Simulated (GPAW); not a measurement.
# K K-edge XANES of KMgF3 (Pm-3m), part 2 of 3

What does one-electron theory with a core hole give for the K K edge of KMgF3 (Pm-3m)?

GPAW 26.7.0; X-ray absorption from dipole matrix elements to empty bands, plane-wave PAW LDA.

So far. Step 2 (Ground state of the crystal): The mesh shows a gap of 6.97 eV, so the hole is first treated in a charged cell, without the excited electron. Step 3 (Spectrum without a core hole, K atom 1): Main maxima below 30 eV (height): 3.6 eV (1.03), 9.4 eV (3.01), 17.4 eV (1.45) and 22.9 eV (0.90). A K edge sees empty p states on the absorber.

## 5. Spectrum with FCH, K atom 1

The holes are 5.6 Å apart. In GPAW the data set carries the hole's charge, so charge=0 means a charged cell and charge=-1 a neutral one. The excited electron is left out and a uniform background balances the charge. After the field has converged, empty bands are computed with the density fixed and the dipole matrix elements are summed.

Contents of xas.py:

```python
import numpy as np
from ase import Atoms
from ase.parallel import parprint, paropen
from gpaw import GPAW, PW, FermiDirac, Mixer, MixerDif, setup_paths
from gpaw.test import gen
setup_paths.insert(0, '.')
gen('K', name='fch1s', xcname='LDA', corehole=(1, 0, 1), write_xml=True)
from gpaw.mpi import world
world.barrier()

atoms = Atoms('K2Mg2F6',
    cell=[[3.9859, 0, 3.9859],
     [0, 3.9859, 3.9859],
     [-3.9859, 0, 3.9859]],
    scaled_positions=[[0.25, 0.5, 0.75],
     [0.75, 0.5, 0.25],
     [0, 0, 0],
     [0.5, 0, 0.5],
     [0.25, 0, 0.25],
     [0.75, 0, 0.75],
     [0.75, 0.5, 0.75],
     [0.25, 0.5, 0.25],
     [0.25, 0, 0.75],
     [0.75, 0, 0.25]],
    pbc=True)
atoms.calc = calc = GPAW(legacy_gpaw=True, mode=PW(500, force_complex_dtype=True), xc='LDA', setups={0: 'fch1s'},
    kpts={'size': (5, 5, 5), 'gamma': True}, occupations=FermiDirac(0.02),
    charge=0, mixer=Mixer(0.1, 5, 50), maxiter=150,
    convergence={'density': 0.0001, 'eigenstates': 1e-6}, txt='scf.txt')
energy = atoms.get_potential_energy() + calc.get_reference_energy()
ef = calc.get_fermi_level()
out = dict(energy=energy, fermi=ef, forces=atoms.get_forces().tolist())
parprint(f'all-electron energy {energy:.4f} eV, Fermi level {ef:.4f} eV')
ev = np.array([[calc.get_eigenvalues(k, s) for k in range(len(calc.get_ibz_k_points()))] for s in range(calc.get_number_of_spins())])
out['homo'], out['lumo'], out['counts'] = ev[ev < ef].max(), ev[ev > ef].min(), sorted(set((ev < ef).sum((0, 2)).tolist()))
out['filled'] = (ev[:, 0] < ef).sum(1).tolist()

from ase.units import Ha
from gpaw.xas import dipole_matrix_elements
nb = int(calc.get_number_of_electrons() / 2) + 78
top, nb = nb, nb + 8 + nb // 12
nscf = calc.fixed_density(kpts={'size': (6, 6, 6), 'gamma': True}, nbands=nb,
    convergence={'bands': top, 'eigenstates': 5e-3}, maxiter=60, txt='nscf.txt')
cell = atoms.cell.array
ops = [cell.T @ U.T @ np.linalg.inv(cell.T) for U in nscf.wfs.kd.symmetry.op_scc]
filled = [40]  # bands filled in the ground state, by spin
E = np.arange(-6, 34, 0.1)
fwhm = np.interp(E, [4, 25], [0.9, 3.5])
Y, X, zero, highest = 0, 0, 1e9, 1e9
for spin in range(nscf.get_number_of_spins()):
    wfs = nscf.wfs
    mine = wfs.bd.get_slice()  # this rank's bands
    A = dipole_matrix_elements(wfs.setups[0])
    eps = np.zeros((wfs.kd.nibzkpts, nb))
    d = np.zeros((3, A.shape[1], wfs.kd.nibzkpts, nb), complex)
    for kpt in wfs.kpt_u:
        if kpt.s == spin and 0 in kpt.P_ani:
            eps[kpt.k, mine] = kpt.eps_n * Ha
            d[:, :, kpt.k, mine] = (kpt.weight * wfs.nspins / 2) ** 0.5 * np.inner(A, kpt.P_ani[0])
    world.sum(eps)
    world.sum(d)
    T = np.einsum('amkn,bmkn->abkn', d, d.conj()).real
    T = sum(np.einsum('ai,ijkn,bj->abkn', R, T, R) for R in ops) / len(ops)
    empty = np.ones_like(eps, bool) & (np.arange(nb) >= filled[spin])
    zero, highest = min(zero, eps[empty].min()), min(highest, eps[:, top - 1].min())
    lines = [(eps, T, empty)] if spin == 0 else lines + [(eps, T, empty)]
for eps, T, empty in lines:
    f = np.einsum('aakn->akn', T).reshape(3, -1)
    x = eps.ravel() - zero
    w = np.interp(x, E, fwhm) / 2.35482
    g = np.exp(-0.5 * ((E[:, None] - x) / w) ** 2) / (w * (2 * np.pi) ** 0.5)
    Y = Y + (f * empty.ravel()) @ g.T
    X = X + (f * ~empty.ravel()) @ g.T
out.update(E=E.round(2).tolist(), xas=Y.tolist(), xes=X.tolist(), zero=zero, valid=highest - zero, nk=len(eps), nb=nb)
for i in range(0, len(E), 10):
    parprint(f'{E[i]:7.2f}', *(f'{v:10.3e}' for v in Y[:, i]))
import json
with paropen('out.json', 'w') as f:
    json.dump(out, f)
```

Launch:

```sh
$ OMP_NUM_THREADS=1 mpirun -n 4 gpaw python xas.py
```

Numbers of over 12 decimals in the logs are rounded to 6 here.

Log:

```text
Input parameters:
  convergence: {density: 0.0001,
                eigenstates: 1e-06}
  kpts: {gamma: True,
         size: (5, 5, 5)}
  maxiter: 150
  mixer: {backend: pulay,
          beta: 0.1,
          method: separate,
          nmaxold: 5,
          weight: 50}
  mode: {ecut: 500.0,
         force_complex_dtype: True,
         name: pw}
  occupations: {fixmagmom: False,
                name: fermi-dirac,
                width: 0.02}
  setups: {0: fch1s}

Initialize ...

[... PAW data sets ...]

Reference energy: -56110.363662  # eV

Spin-paired calculation

[... convergence settings ...]
Symmetries present (total): 24
  [... symmetry matrices ...]

125 k-points: 5 x 5 x 5 Monkhorst-Pack grid
10 k-points in the irreducible part of the Brillouin zone
       k-points in crystal coordinates                weights
   0:     0.00000000    0.00000000    0.00000000          1/125
   1:     0.20000000    0.20000000    0.00000000          8/125
   2:     0.20000000    0.20000000    0.20000000          6/125
   3:     0.40000000    0.20000000    0.00000000         12/125
   4:     0.40000000    0.20000000    0.40000000         24/125
   5:     0.40000000    0.40000000   -0.40000000         12/125
   6:     0.40000000    0.40000000   -0.20000000         24/125
   7:     0.40000000    0.40000000    0.00000000          8/125
   8:     0.40000000    0.40000000    0.20000000         24/125
   9:     0.40000000    0.40000000    0.40000000          6/125

Wave functions: Plane wave expansion
  Cutoff energy: 500.000 eV
  Number of coefficients (min, max): 3194, 3221
  Pulay-stress correction: 0.000000 eV/Ang^3 (de/decut=0.000000)
  Using FFTW library
  Wavefunction extrapolation:
    Improved wavefunction reuse through dual PAW basis

Occupation numbers: Fermi-Dirac:
  width: 0.0200  # eV

Eigensolver
   Davidson(niter=2)

Densities:
  Coarse grid: 30*30*30 grid
  Fine grid: 60*60*60 grid
  Total Charge: 1.000000

Density mixing:
  Method: separate
  Backend: pulay
  Linear mixing parameter: 0.1
  old densities: 5
  Width of damping distribution: 1.1
  Damping of long wavelength oscillations: 50

[... Hamiltonian set-up ...]
Number of atoms: 10
Number of atomic orbitals: 50
Number of bands in calculation: 50
Number of valence electrons: 80
Bands to converge: occupied

... initialized

Initializing position-dependent things.

Density initialized from atomic densities
Creating initial wave functions:
  50 bands from LCAO basis set

              F

         K         K

            F
              F
       F    Mg   F

            F

            Mg

Atomic positions and initial magnetic moments

Positions:
   0 K     -1.992950    1.992950    5.978850    ( 0.0000,  0.0000,  0.0000)
   1 K      1.992950    1.992950    5.978850    ( 0.0000,  0.0000,  0.0000)
   2 Mg     0.000000    0.000000    0.000000    ( 0.0000,  0.0000,  0.0000)
   3 Mg     0.000000    0.000000    3.985900    ( 0.0000,  0.0000,  0.0000)
   4 F      0.000000    0.000000    1.992950    ( 0.0000,  0.0000,  0.0000)
   5 F     -0.000000    0.000000    5.978850    ( 0.0000,  0.0000,  0.0000)
   6 F     -0.000000    1.992950    7.971800    ( 0.0000,  0.0000,  0.0000)
   7 F      0.000000    1.992950    3.985900    ( 0.0000,  0.0000,  0.0000)
   8 F     -1.992950    0.000000    3.985900    ( 0.0000,  0.0000,  0.0000)
   9 F      1.992950    0.000000    3.985900    ( 0.0000,  0.0000,  0.0000)

Unit cell:
           periodic     x           y           z      points  spacing
  1. axis:    yes    3.985900    0.000000    3.985900    30     0.1534
  2. axis:    yes    0.000000    3.985900    3.985900    30     0.1329
  3. axis:    yes   -3.985900    0.000000    3.985900    30     0.1534

  Lengths:   5.636914   5.636914   5.636914
  Angles:   60.000000  90.000000  60.000000

Effective grid spacing dv^(1/3) = 0.1674

iter:   1   -69.994441
iter:   2   -68.488388   -0.98  -1.27
iter:   3   -66.787989   -0.72  -1.36
iter:   4   -66.768066   -1.23  -1.54
iter:   5   -66.709107   -1.70  -1.76
iter:   6   -66.691641   -2.30  -2.37
iter:   7   -66.686923c  -3.28  -2.65
iter:   8   -66.680178c  -2.92  -2.62
iter:   9   -66.680765c  -3.85  -3.42
iter:  10   -66.679835c  -4.07  -3.07
iter:  11   -66.679844c  -4.87  -3.99
iter:  12   -66.679838c  -6.40c -4.24c

Converged after 12 iterations.

Dipole moment: (-1.410684, -0.000000, -0.000000) |e|*Ang

Energy contributions relative to reference atoms: (reference = -56110.363662)

Kinetic:         +9.329056
Potential:      -24.346961
External:        +0.000000
XC:             -51.183291
Entropy (-ST):   -0.000000
Local:           -0.478643
SIC:             +0.000000
--------------------------
Free energy:    -66.679838
Extrapolated:   -66.679838

Showing only first 2 kpts
 Kpt  Band  Eigenvalues  Occupancy
  0    38      0.46668    2.00000
  0    39      0.46669    2.00000
  0    40      6.67921    0.00000
  0    41      7.76174    0.00000

  1    38      0.34894    2.00000
  1    39      0.41129    2.00000
  1    40      7.17712    0.00000
[...]
Fermi level: 2.36867

Gap: 6.213 eV
Transition (v -> c):
  (s=0, k=0, n=39, [0.00, 0.00, 0.00]) -> (s=0, k=0, n=40, [0.00, 0.00, 0.00])
No difference between direct/indirect transitions

Forces in eV/Ang:
  0 K     0.00000    0.00000    0.00000
  1 K    -0.00000    0.00000   -0.00000
  2 Mg    0.00000    0.00000    0.00000
  3 Mg    0.00000   -0.00000   -0.00000
  4 F    -0.00000    0.00000   -0.00000
  5 F     0.00000    0.00000    0.00000
  6 F     0.00000   -0.00000    0.00000
  7 F    -0.00000    0.00000   -0.00000
  8 F    -0.00000   -0.00000    0.00000
  9 F     0.00000   -0.00000    0.00000
Scalar-relativistic atomic LDA calculation for K (Potassium, Z=19)
Core hole in 1s state (1s occupation: 1.0)
600 radial gridpoints.
|------------------------------------------------|
|------------------------------------------------|
[... the atom generator's iteration count ...]

Energy contributions:
-------------------------
Kinetic:     +469.366302
XC:           -26.651020
Potential:   -910.221085
-------------------------
Total:       -467.505804

state      eigenvalue         ekin         rmax
-----------------------------------------------
1s^1.0 :  -137.009401   178.002510        0.053
2s^2.0 :   -14.952275    30.996296        0.308
2p^6.0 :   -12.557947    30.837461        0.248
3s^2.0 :    -1.923222     6.111175        1.010
3p^6.0 :    -1.291340     5.210461        1.046
4s^1.0 :    -0.332521     0.861316        3.154
-----------------------------------------------
(units: Bohr and Hartree)

Generating PAW setup
Kinetic energy of the core from tauc = 426.649692
Cutoffs:
rc(s)=2.120
rc(p)=2.090
rc(d)=1.770
rc(vbar)=2.070
rc(comp)=2.090
rc(nct)=2.120

Kinetic energy of the core states: 425.019867
Charge: 1.0
Core electrons: 9.0
Valence electrons: 9.0
Pseudo-core charge: 0.000157
Shape function alpha=2.289
Pseudo-electron charge 6.225162
state    eigenvalue         norm
--------------------------------
3s(2) :    -1.923222     0.851849
4s(1) :    -0.332521     0.979351
3p(6) :    -1.291340     0.590326
*p    :    -0.291340
*d    :     0.000000
--------------------------------

Diagonalizing with gridspacing h=0.050

state   all-electron     PAW
-------------------------------
3s:      -1.923222    -1.923900
3p:      -1.291340    -1.292876
*d:                   -0.316348
*f:                   -0.033378
-------------------------------
all-electron energy -56177.0435 eV, Fermi level 2.3687 eV
[...]
31.00  1.024e-06  1.024e-06  1.024e-06
  32.00  1.484e-06  1.484e-06  1.484e-06
  33.00  1.927e-06  1.927e-06  1.927e-06
```

The job ended after 27 s (4 MPI ranks of Intel Xeon Platinum 8375C at 2.90GHz (Ice Lake), shared host; peak memory 0.31 GiB; 1.8 min of CPU time).

The K K spectrum, K atom 1, full core hole (charged cell) (energy from the lowest empty level; intensity scaled to a mean of 1 over the first 20 eV):

| E (eV) | intensity |
| --- | --- |
| -2.0 | 0.00 |
| -1.5 | 0.00 |
| -1.0 | 0.00 |
| -0.5 | 0.00 |
| 0.0 | 0.01 |
| 0.5 | 0.03 |
| 1.0 | 0.11 |
| 1.5 | 0.25 |
| 2.0 | 0.27 |
| 2.5 | 0.26 |
| 3.0 | 0.34 |
| 3.5 | 0.85 |
| 4.0 | 1.36 |
| 4.5 | 2.13 |
| 5.0 | 2.44 |
| 5.5 | 1.34 |
| 6.0 | 0.61 |
| 6.5 | 0.89 |
| 7.0 | 1.52 |
| 7.5 | 1.96 |
| 8.0 | 2.25 |
| 8.5 | 2.48 |
| 9.0 | 2.38 |
| 9.5 | 2.04 |
| 10.0 | 1.63 |
| 10.5 | 1.21 |
| 11.0 | 0.86 |
| 11.5 | 0.64 |
| 12.0 | 0.52 |
| 12.5 | 0.46 |
| 13.0 | 0.43 |
| 13.5 | 0.42 |
| 14.0 | 0.43 |
| 14.5 | 0.46 |
| 15.0 | 0.52 |
| 15.5 | 0.63 |
| 16.0 | 0.79 |
| 16.5 | 0.97 |
| 17.0 | 1.13 |
| 17.5 | 1.19 |
| 18.0 | 1.14 |
| 18.5 | 1.00 |
| 19.0 | 0.84 |
| 19.5 | 0.73 |
| 20.0 | 0.69 |
| 20.5 | 0.70 |
| 21.0 | 0.74 |
| 21.5 | 0.77 |
| 22.0 | 0.79 |
| 22.5 | 0.78 |
| 23.0 | 0.75 |
| 23.5 | 0.70 |
| 24.0 | 0.64 |
| 24.5 | 0.57 |
| 25.0 | 0.51 |
| 25.5 | 0.45 |
| 26.0 | 0.40 |
| 26.5 | 0.36 |
| 27.0 | 0.34 |
| 27.5 | 0.32 |
| 28.0 | 0.33 |
| 28.5 | 0.36 |
| 29.0 | 0.42 |
| 29.5 | 0.51 |
| 30.0 | 0.64 |

Main maxima below 29 eV (height): 4.9 eV (2.52), 8.6 eV (2.49), 17.5 eV (1.19) and 22.1 eV (0.79). 

The hole costs E(hole) − E(ground) = 3605.88 eV, and the lowest empty level of the hole cell on the spectrum's mesh lies at 6.68 eV, which puts the zero at 3612.56 eV. One term is added: -19.73 eV, since the hole is spin-paired here and a spin-polarised one costs that much less in the free atom (computed apart). The photon energy is then 3592.83 eV. The tabulated edge of the element is 3608.4 eV. The functional and the charged cell's background leave an error in such absolute values: in the free atom LDA prices this hole 11.1 eV below PBE (computed apart), and PBE is itself good to a few eV.

## 6. Spectrum with HCH, K atom 1

The holes are 5.6 Å apart. The data set carries half a charge, which charge=0 leaves uncompensated but for the background. Half a hole is Slater's transition state, a compromise that weakens the attraction. After the field has converged, empty bands are computed with the density fixed and the dipole matrix elements are summed.

Changed against the first core-hole run: core hole from full to half.

Changes to xas.py since step 5:

```diff
@@ -6,3 +6,3 @@
 setup_paths.insert(0, '.')
-gen('K', name='fch1s', xcname='LDA', corehole=(1, 0, 1), write_xml=True)
+gen('K', name='hch1s', xcname='LDA', corehole=(1, 0, 0.5), write_xml=True)
 from gpaw.mpi import world
@@ -25,3 +25,3 @@
     pbc=True)
-atoms.calc = calc = GPAW(legacy_gpaw=True, mode=PW(500, force_complex_dtype=True), xc='LDA', setups={0: 'fch1s'},
+atoms.calc = calc = GPAW(legacy_gpaw=True, mode=PW(500, force_complex_dtype=True), xc='LDA', setups={0: 'hch1s'},
     kpts={'size': (5, 5, 5), 'gamma': True}, occupations=FermiDirac(0.02),
```

Log:

```text
Input parameters:
  convergence: {density: 0.0001,
                eigenstates: 1e-06}
  kpts: {gamma: True,
         size: (5, 5, 5)}
  maxiter: 150
  mixer: {backend: pulay,
          beta: 0.1,
          method: separate,
          nmaxold: 5,
          weight: 50}
  mode: {ecut: 500.0,
         force_complex_dtype: True,
         name: pw}
  occupations: {fixmagmom: False,
                name: fermi-dirac,
[...]
*p    :     0.026824
*d    :     0.000000
--------------------------------

Diagonalizing with gridspacing h=0.050

state   all-electron     PAW
-------------------------------
3s:      -1.591468    -1.592096
3p:      -0.973176    -0.974597
*d:                   -0.120295
*f:                    0.014644
-------------------------------
all-electron energy -58006.3919 eV, Fermi level 2.4110 eV
[...]
32.00  1.272e-06  1.272e-06  1.272e-06
  33.00  1.718e-06  1.718e-06  1.718e-06
[key lines of the parts left out:]
Converged after 12 iterations.
Dipole moment: (-0.699083, -0.000000, -0.000000) |e|*Ang
Free energy:    -59.244915
Fermi level: 2.41101
```

Run time: 27 s. Hardware: 4 MPI ranks; peak memory 0.31 GiB.

| E (eV) | first run | this run |
| --- | --- | --- |
| -2.0 | 0.00 | 0.00 |
| -1.0 | 0.00 | 0.00 |
| 0.0 | 0.01 | 0.01 |
| 1.0 | 0.11 | 0.07 |
| 2.0 | 0.27 | 0.22 |
| 3.0 | 0.34 | 0.85 |
| 4.0 | 1.36 | 0.78 |
| 5.0 | 2.44 | 1.40 |
| 6.0 | 0.61 | 0.65 |
| 7.0 | 1.52 | 1.16 |
| 8.0 | 2.25 | 2.23 |
| 9.0 | 2.38 | 2.77 |
| 10.0 | 1.63 | 2.06 |
| 11.0 | 0.86 | 1.02 |
| 12.0 | 0.52 | 0.61 |
| 13.0 | 0.43 | 0.46 |
| 14.0 | 0.43 | 0.46 |
| 15.0 | 0.52 | 0.61 |
| 16.0 | 0.79 | 0.97 |
| 17.0 | 1.13 | 1.28 |
| 18.0 | 1.14 | 1.21 |
| 19.0 | 0.84 | 0.85 |
| 20.0 | 0.69 | 0.66 |
| 21.0 | 0.74 | 0.72 |
| 22.0 | 0.79 | 0.84 |
| 23.0 | 0.75 | 0.85 |
| 24.0 | 0.64 | 0.72 |
| 25.0 | 0.51 | 0.54 |
| 26.0 | 0.40 | 0.40 |
| 27.0 | 0.34 | 0.31 |
| 28.0 | 0.33 | 0.27 |
| 29.0 | 0.42 | 0.33 |
| 30.0 | 0.64 | 0.50 |

The scaled spectrum changes by 24 % r.m.s. Another feature, at 8.9 eV (2.77), becomes the highest below 24 eV; the one at 4.9 eV (2.52) is now at 4.8 eV (1.52).

## 7. Reference energy of the cell

The cell changes for the next run, so it gets a reference energy of its own.

Contents of scf.py:

```python
import numpy as np
from ase import Atoms
from ase.parallel import parprint, paropen
from gpaw import GPAW, PW, FermiDirac, Mixer, MixerDif, setup_paths
from gpaw.test import gen
setup_paths.insert(0, '.')
gen('K', name='nch1s', xcname='LDA', corehole=(1, 0, 0), write_xml=True)
from gpaw.mpi import world
world.barrier()

atoms = Atoms('KMgF3',
    cell=[[3.9859, 0, 0],
     [0, 3.9859, 0],
     [0, 0, 3.9859]],
    scaled_positions=[[0.5, 0.5, 0.5],
     [0, 0, 0],
     [0, 0, 0.5],
     [0, 0.5, 0],
     [0.5, 0, 0]],
    pbc=True)
atoms.calc = calc = GPAW(legacy_gpaw=True, mode=PW(500, force_complex_dtype=True), xc='LDA', setups={0: 'nch1s'},
    kpts={'size': (5, 5, 5), 'gamma': True}, occupations=FermiDirac(0.02),
    charge=0, mixer=Mixer(0.1, 5, 50), maxiter=150,
    convergence={'density': 0.0001, 'eigenstates': 1e-6}, txt='scf.txt')
energy = atoms.get_potential_energy() + calc.get_reference_energy()
ef = calc.get_fermi_level()
out = dict(energy=energy, fermi=ef, forces=atoms.get_forces().tolist())
parprint(f'all-electron energy {energy:.4f} eV, Fermi level {ef:.4f} eV')
ev = np.array([[calc.get_eigenvalues(k, s) for k in range(len(calc.get_ibz_k_points()))] for s in range(calc.get_number_of_spins())])
out['homo'], out['lumo'], out['counts'] = ev[ev < ef].max(), ev[ev > ef].min(), sorted(set((ev < ef).sum((0, 2)).tolist()))
out['filled'] = (ev[:, 0] < ef).sum(1).tolist()
import json
with paropen('out.json', 'w') as f:
    json.dump(out, f)
```

Launch:

```sh
$ OMP_NUM_THREADS=1 mpirun -n 4 gpaw python scf.py
```

Log:

```text
Input parameters:
  convergence: {density: 0.0001,
                eigenstates: 1e-06}
  kpts: {gamma: True,
         size: (5, 5, 5)}
  maxiter: 150
  mixer: {backend: pulay,
          beta: 0.1,
          method: separate,
          nmaxold: 5,
          weight: 50}
  mode: {ecut: 500.0,
         force_complex_dtype: True,
         name: pw}
  occupations: {fixmagmom: False,
                name: fermi-dirac,
[...]
3s(2) :    -1.292727     0.968078
4s(1) :    -0.089213     0.996153
3p(6) :    -0.692304     0.721542
*p    :     0.307696
*d    :     0.000000
--------------------------------

Diagonalizing with gridspacing h=0.050

state   all-electron     PAW
-------------------------------
3s:      -1.292727    -1.293301
3p:      -0.692304    -0.693571
*d:                    0.006385
*f:                    0.053587
-------------------------------
all-electron energy -29891.4650 eV, Fermi level 2.4219 eV
[key lines of the parts left out:]
Converged after 12 iterations.
Dipole moment: (-0.000000, -0.000000, -0.000000) |e|*Ang
Free energy:    -26.688618
Fermi level: 2.42188
```

The job ended after 5.3 s (4 MPI ranks; peak memory 0.17 GiB; 20 s of CPU time).

[end of part 2 of 3]

[Banner, clock and machine lines of the logs are left out without a mark of their own.]

[Logs are printed without paths, hosts, clocks, repeated set-up lines and the standing remarks that a program may print on its own settings, such as how far it seeks lower states.]

[Hosts, paths, dates, database ids (printed as entryN), source tags and the programs' standing remarks are cut or masked in the printed files.]

[Lists of maxima count a maximum above −3 eV only where it reaches 4 % of the highest in the window and stands out from its surroundings by 2 % of it (1.5 % where it reaches 55 %); shoulders and weaker maxima are passed over, and of the rest the first, up to two pre-edge ones and the few strongest are named.]
